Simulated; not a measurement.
# Pt/BeO/Pt: current against voltage, part 2 of 5

Wanted: I(V) for Pt/BeO/Pt. Both electrodes are Pt fcc(111); the barrier is BeO wurtzite(0001) (whole bilayers). In the first transport cell, after relaxation, the nearest pair of electrode and barrier is Pt–O at 2.20 Å, along the normal, at the lower face and Pt–Be at 2.41 Å, along the normal, at the upper one. All share a net of side 2.71 Å, which strains the lower electrode by -3.5 % and the barrier by +0.0 %, against typed lattice constants near PBE's. The first steps treat the bulk electrodes alone.

PBE DFT, plane waves, PAW files (the session's first sound run).

So far: Starting point; Layer spacing of the electrode.

**3. Relaxation**

System of this step: Pt/BeO/Pt. The cell holds 16 atoms: 8 Pt, 4 O and 4 Be. Cell: a = 2.710 Å, b = 2.710 Å, c = 41.667 Å, α = 90.0°, β = 90.0°, γ = 120.0°. Vacuum lies along c.

The starting distances are typed guesses, too rough for a quantity that is exponential in distance. A short slab in vacuum serves: only the barrier and the layers next to it are taken over, and later cells can add or drop layers in the barrier's middle. The dipole correction removes the field that unlike faces would set up across the vacuum.

input.yaml

```yaml
crystal:
  lattice:
    - [2.71, 0.0, 0.0]
    - [-1.355, 2.3469288443, 0.0]
    - [0.0, 0.0, 41.6670577164]
  atoms:
    - { symbol: Pt, position: [0.0, 0.0, 0.1919981981] }
    - { symbol: Pt, position: [0.33333333, 0.66666667, 0.2483411001] }
    - { symbol: Pt, position: [0.66666667, 0.33333333, 0.3046840022] }
    - { symbol: Pt, position: [0.0, 0.0, 0.3610269043] }
    - { symbol: O, position: [0.0, 0.0, 0.410706438] }
    - { symbol: Be, position: [0.33333333, 0.66666667, 0.4236951161] }
    - { symbol: O, position: [0.33333333, 0.66666667, 0.4635059425] }
    - { symbol: Be, position: [0.0, 0.0, 0.4764946206] }
    - { symbol: O, position: [0.0, 0.0, 0.516305447] }
    - { symbol: Be, position: [0.33333333, 0.66666667, 0.5292941251] }
    - { symbol: O, position: [0.33333333, 0.66666667, 0.5691049514] }
    - { symbol: Be, position: [0.0, 0.0, 0.5820936295] }
    - { symbol: Pt, position: [0.0, 0.0, 0.6389730957] }
    - { symbol: Pt, position: [0.33333333, 0.66666667, 0.6953159978] }
    - { symbol: Pt, position: [0.66666667, 0.33333333, 0.7516588999] }
    - { symbol: Pt, position: [0.0, 0.0, 0.8080018019] }
kpoints:
  mp_grid: { grid: [12, 12, 1] }
scf:
  occupations: { method: fermi_dirac, width: 0.1 }
  max_iter: 150
hamiltonian:
  xc: pbe
efield:
  axis: 3
  dipole_correction: true
relax:
  f_tol: 0.04
  max_steps: 60
output:
  forces: true
```

Started as:

```bash
$ dft run input.yaml --threads 4 --pin off --max-ram 16384MiB --backend cpu --events-out ev --progress --plain --runs-dir out
```

Numbers of over 12 decimals in the logs are rounded to 6 here.

Log:

```text
[...]
Crystal: 16 atoms, lattice volume = 265.010 Å³
Basis set: ecut = 420 eV, 5233 PW (Γ), exchange–correlation on 40×40×576 points (8 copies of the dense FFT grid, shifted against one another)
Bands: 106, of which v1, the nominal top of the filled ones, is band 88 counted from 1 (87 counted from 0)
Symmetry: 6 space group operations
[...]
k-points: 19 of 144 (time reversal used)
[...]
SCF iter   1: F=—  HF=-102839.537798 eV  |F-HF|=—  |Δ(HF+E_count)|=         —  Δρ=7.61e-2  dr2=1.64e3  ethr=1.77e-3  p=-0.085 e·Å  D=-5.81e-2 V/Å  ΔV_dip=2.42 eV  dr2_dipole=1.97e3  V_vac-E_F(+/−)=6.01/3.59 eV  ⟨swp⟩=7.5  Hψ=9051  notcnv=0  defer=50
efield: sawtooth ramp at fractional position 0.9500 (placed from the atoms, in the widest stretch of the axis that holds none; the zero of the levels goes with the place), width 0.1000; the density the first Hamiltonian is built on has a dipole p = -0.085 e·Å; the dipole correction subtracts the counter field D = -5.81e-2 V/Å, which shifts the + side's vacuum level by +2.42 eV against the − side's; the planar-averaged density in the ramp window peaks in size at 1.0e-4 e/Å³
[...]
SCF iter   2: F=—  HF=-102872.974999 eV  |F-HF|=—  |Δ(HF+E_count)|=    3.34e1  Δρ=1.68e-1  dr2=7.83e3  ethr=1.77e-3  p=0.101 e·Å  D=6.93e-2 V/Å  ΔV_dip=-2.89 eV  dr2_dipole=9.25e3  V_vac-E_F(+/−)=0.07/2.95 eV  ⟨swp⟩=3.6  Hψ=4034  notcnv=0  defer=100  recentre
[...]
SCF iter  14: F=-102834.204734 eV  HF=-102834.204736 eV  |F-HF|=1.96e-6  |Δ(HF+E_count)|=   1.74e-6  Δρ=1.23e-5  dr2=2.22e-6  ethr=1.09e-8  p=0.003 e·Å  D=1.98e-3 V/Å  ΔV_dip=-0.08 eV  dr2_dipole=4.46e-8  V_vac-E_F(+/−)=5.72/5.80 eV  ⟨swp⟩=4.2  Hψ=6132  notcnv=0
SCF 1 converged in 14 iterations: F = -102834.204734 eV  dr2 = 2.22e-6
[...]
relax step   1: F+E_penalty+E_count = -102834.20473417 eV  Δ(F+E_penalty+E_count) = +0.000e0 eV  max|allowed force component| = 1.667e0 eV/Å  Δτ_max = 0.0000 Å  (14 SCF iters, dr2 threshold 4.00e-5 eV, accepted)
[...]
SCF iter   1: F=—  HF=-102834.400116 eV  |F-HF|=—  |Δ(HF+E_count)|=         —  Δρ=1.57e-2  dr2=5.34e-1  ethr=3.02e-4  p=0.003 e·Å  D=1.98e-3 V/Å  ΔV_dip=-0.08 eV  dr2_dipole=4.84e-2  V_vac-E_F(+/−)=5.78/5.86 eV  ⟨swp⟩=1.7  Hψ=8094  notcnv=0  defer=77
efield: sawtooth ramp at fractional position 0.9500 (handed on by an earlier solve), width 0.1000; the density the first Hamiltonian is built on has a dipole p = 0.003 e·Å; the dipole correction subtracts the counter field D = 1.98e-3 V/Å, which shifts the + side's vacuum level by -0.08 eV against the − side's; the planar-averaged density in the ramp window peaks in size at 1.3e-5 e/Å³
[...]
SCF iter   2: F=—  HF=-102834.380597 eV  |F-HF|=—  |Δ(HF+E_count)|=   1.95e-2  Δρ=7.33e-3  dr2=3.63e-1  ethr=3.02e-4  p=0.001 e·Å  D=8.70e-4 V/Å  ΔV_dip=-0.04 eV  dr2_dipole=5.88e-3  V_vac-E_F(+/−)=5.64/5.67 eV  ⟨swp⟩=2.3  Hψ=3470  notcnv=0  defer=77
[...]
SCF iter   7: F=-102834.313905 eV  HF=-102834.313951 eV  |F-HF|=4.59e-5  |Δ(HF+E_count)|=   1.55e-5  Δρ=8.00e-5  dr2=4.94e-5  ethr=5.68e-8  p=0.002 e·Å  D=1.69e-3 V/Å  ΔV_dip=-0.07 eV  dr2_dipole=1.04e-6  V_vac-E_F(+/−)=5.78/5.85 eV  ⟨swp⟩=3.7  Hψ=7923  notcnv=0
SCF 2 converged in 7 iterations: F = -102834.313905 eV  dr2 = 4.94e-5
relax step   2: F+E_penalty+E_count = -102834.31390541 eV  Δ(F+E_penalty+E_count) = -1.092e-1 eV  max|allowed force component| = 6.058e-1 eV/Å  Δτ_max = 0.1910 Å  (7 SCF iters, dr2 threshold 1.00e-4 eV, accepted)
SCF iter   1: F=—  HF=-102834.362741 eV  |F-HF|=—  |Δ(HF+E_count)|=         —  Δρ=8.02e-3  dr2=5.29e-1  ethr=5.16e-4  p=0.002 e·Å  D=1.69e-3 V/Å  ΔV_dip=-0.07 eV  dr2_dipole=1.81e-5  V_vac-E_F(+/−)=5.77/5.84 eV  ⟨swp⟩=4.7  Hψ=4584  notcnv=0  defer=100
[...]
SCF iter   7: F=-102834.343764 eV  HF=-102834.343768 eV  |F-HF|=3.35e-6  |Δ(HF+E_count)|=   1.44e-6  Δρ=2.18e-5  dr2=4.18e-6  ethr=1.30e-8  p=0.002 e·Å  D=1.37e-3 V/Å  ΔV_dip=-0.06 eV  dr2_dipole=7.76e-9  V_vac-E_F(+/−)=5.76/5.82 eV  ⟨swp⟩=4.3  Hψ=6489  notcnv=0
SCF 3 converged in 7 iterations: F = -102834.343764 eV  dr2 = 4.18e-6
[...]
relax step   3: F+E_penalty+E_count = -102834.34376436 eV  Δ(F+E_penalty+E_count) = -2.986e-2 eV  max|allowed force component| = 2.744e-1 eV/Å  Δτ_max = 0.0636 Å  (7 SCF iters, dr2 threshold 2.29e-5 eV, accepted)
[...]
relax step   4: F+E_penalty+E_count = -102834.34409954 eV  Δ(F+E_penalty+E_count) = -3.352e-4 eV  max|allowed force component| = 2.695e-1 eV/Å  Δτ_max = 0.0432 Å  (6 SCF iters, dr2 threshold 9.94e-6 eV, accepted)
[...]
relax step   5: F+E_penalty+E_count = -102834.35452850 eV  Δ(F+E_penalty+E_count) = -1.043e-2 eV  max|allowed force component| = 3.264e-2 eV/Å  Δτ_max = 0.0221 Å  (7 SCF iters, dr2 threshold 1.49e-5 eV, accepted)
[...]
SCF iter   4: F=-102834.354530 eV  HF=-102834.354530 eV  |F-HF|=2.40e-8  |Δ(HF+E_count)|=   1.51e-9  Δρ=2.17e-6  dr2=3.91e-8  ethr=5.68e-11  p=0.002 e·Å  D=1.46e-3 V/Å  ΔV_dip=-0.06 eV  dr2_dipole=5.02e-9  V_vac-E_F(+/−)=5.76/5.82 eV  ⟨swp⟩=5.0  Hψ=7137  notcnv=0
SCF 6 converged in 4 iterations: F = -102834.354530 eV  dr2 = 3.91e-8
relax step   6: F+E_penalty+E_count = -102834.35452985 eV  Δ(F+E_penalty+E_count) = -1.352e-6 eV  max|allowed force component| = 3.244e-2 eV/Å  Δτ_max = 0.0000 Å  (4 SCF iters, accepted)
SCF converged after 4 iterations
Free energy (F): -102834.354530 eV
[...]
Internal energy: -102833.979096 eV  (E = F + TS)
E sigma→0 (E₀):  -102834.166813 eV
Entropy (-TS):   -0.375434 eV (-23.465 meV/atom)
Fermi energy:    10.433663 eV
Dipole field:    D = 0.001538 V/Å  (p = 0.002253 e·Å, saw-weighted, corrected)
Work function:   Φ+ = 5.7594 eV   Φ− = 5.8235 eV
Levels:          The Fermi level and band energies are counted from a zero that moves with the ramp; work functions are not
[...]
--- Forces (eV/Å), atoms counted from 1 ---
  atom   1  Pt     0.00000000     0.00000000    -0.00220438
  atom   2  Pt     0.00000000     0.00000000     0.00521293
  atom   3  Pt     0.00000000    -0.00000000    -0.00550080
  atom   4  Pt     0.00000000    -0.00000000    -0.02325561
  atom   5  O      0.00000000     0.00000000     0.03243895
  atom   6  Be     0.00000000     0.00000000     0.01946741
  atom   7  O      0.00000000    -0.00000000    -0.00988338
  atom   8  Be    -0.00000000    -0.00000000    -0.01152207
  atom   9  O      0.00000000     0.00000000     0.00815394
  atom  10  Be     0.00000000     0.00000000     0.00553664
  atom  11  O     -0.00000000    -0.00000000    -0.00941346
  atom  12  Be     0.00000000    -0.00000000    -0.02472349
  atom  13  Pt     0.00000000     0.00000000     0.01780731
  atom  14  Pt     0.00000000     0.00000000    -0.00163085
  atom  15  Pt    -0.00000000    -0.00000000    -0.00446112
  atom  16  Pt     0.00000000    -0.00000000     0.00397700
  max |Σ_I F_I| component: 9.96e-7 eV/Å
--- Relaxed structure (6 steps of the walk, 6 accepted, 0 SCFs on fresh bases) ---
  F+E_penalty+E_count = -102834.35452985 eV   max|allowed force component| = 3.244e-2 eV/Å
  atoms:
    - { symbol: Pt, position: [1.870358795496677e-17, -6.013708053499518e-17, 0.186695] }
    - { symbol: Pt, position: [0.333333, 0.666667, 0.244288] }
    - { symbol: Pt, position: [0.666667, 0.333333, 0.301728] }
    - { symbol: Pt, position: [2.393292590341765e-17, -6.013708053499518e-17, 0.358788] }
    - { symbol: O, position: [2.938716682679479e-17, -6.013708053499518e-17, 0.411662] }
    - { symbol: Be, position: [0.333333, 0.666667, 0.422921] }
    - { symbol: O, position: [0.333333, 0.666667, 0.463689] }
    - { symbol: Be, position: [2.7107980053297426e-17, -6.013708053499518e-17, 0.476115] }
    - { symbol: O, position: [2.819346564345808e-17, -6.013708053499518e-17, 0.516562] }
    - { symbol: Be, position: [0.333333, 0.666667, 0.528998] }
    - { symbol: O, position: [0.333333, 0.666667, 0.569583] }
    - { symbol: Be, position: [2.7583440588483567e-17, -6.013708053499518e-17, 0.581993] }
    - { symbol: Pt, position: [2.9064548802346466e-17, -6.013708053499518e-17, 0.639740] }
    - { symbol: Pt, position: [0.333333, 0.666667, 0.698750] }
    - { symbol: Pt, position: [0.666667, 0.333333, 0.756120] }
    - { symbol: Pt, position: [3.7256233309264516e-17, -6.013708053499518e-17, 0.813568] }
```

The job ended after 71 s (4 threads of Arm Neoverse V1, shared host; peak memory 1.1 GiB; 4.6 min of CPU time).

Step by step:

```tsv
step	energy less that of the first step (eV)	largest force component (eV/Å)
1	0.0000	1.6669
2	-0.1092	0.6058
3	-0.1390	0.2744
4	-0.1394	0.2695
5	-0.1498	0.0326
6	-0.1498	0.0324
```

The run keeps the 6 symmetry operations that it works with, so distortions that break them were not tested.

The atoms that moved most (Å):

```tsv
atom	dx	dy	dz	length
Pt16	0.000	0.000	0.232	0.232
Pt1	0.000	0.000	-0.221	0.221
Pt15	0.000	0.000	0.186	0.186
Pt2	0.000	0.000	-0.169	0.169
Pt14	0.000	0.000	0.143	0.143
Pt3	0.000	0.000	-0.123	0.123
Pt4	0.000	0.000	-0.093	0.093
O5	0.000	0.000	0.040	0.040
```

Final coordinates:

```cif
data_structure
_symmetry_space_group_name_H-M 'P 1'
_symmetry_Int_Tables_number 1
_cell_length_a 2.7100
_cell_length_b 2.7100
_cell_length_c 41.6671
_cell_angle_alpha 90.000
_cell_angle_beta 90.000
_cell_angle_gamma 120.000
_cell_volume 265.01
loop_
_atom_site_label
_atom_site_type_symbol
_atom_site_fract_x
_atom_site_fract_y
_atom_site_fract_z
_atom_site_occupancy
Pt1 Pt 0.00000 0.00000 0.18670 1
Pt2 Pt 0.33333 0.66667 0.24429 1
Pt3 Pt 0.66667 0.33333 0.30173 1
Pt4 Pt 0.00000 0.00000 0.35879 1
O5 O 0.00000 0.00000 0.41166 1
Be6 Be 0.33333 0.66667 0.42292 1
O7 O 0.33333 0.66667 0.46369 1
Be8 Be 0.00000 0.00000 0.47612 1
O9 O 0.00000 0.00000 0.51656 1
Be10 Be 0.33333 0.66667 0.52900 1
O11 O 0.33333 0.66667 0.56958 1
Be12 Be 0.00000 0.00000 0.58199 1
Pt13 Pt 0.00000 0.00000 0.63974 1
Pt14 Pt 0.33333 0.66667 0.69875 1
Pt15 Pt 0.66667 0.33333 0.75612 1
Pt16 Pt 0.00000 0.00000 0.81357 1
```

Numbers from this step:

```
free energy               : -102834.3545 eV
Fermi energy              : 10.43 eV
work function, upper face : 5.759 eV
work function, lower face : 5.824 eV
dipole moment             : 0.002253 e·Å
dipole field              : 0.001538 V/Å
```

The largest force component on a free atom ends at 0.032 eV/Å. The work functions of the outer faces are 5.82 and 5.76 eV.

(Continued in part 3 of 5.)

[Logs are printed without paths, hosts, clocks, repeated set-up lines and the standing remarks that a program may print on its own settings, such as how far it seeks lower states.]

[Hosts, paths, dates, database ids (printed as entryN), source tags and the programs' standing remarks are cut or masked in the printed files.]
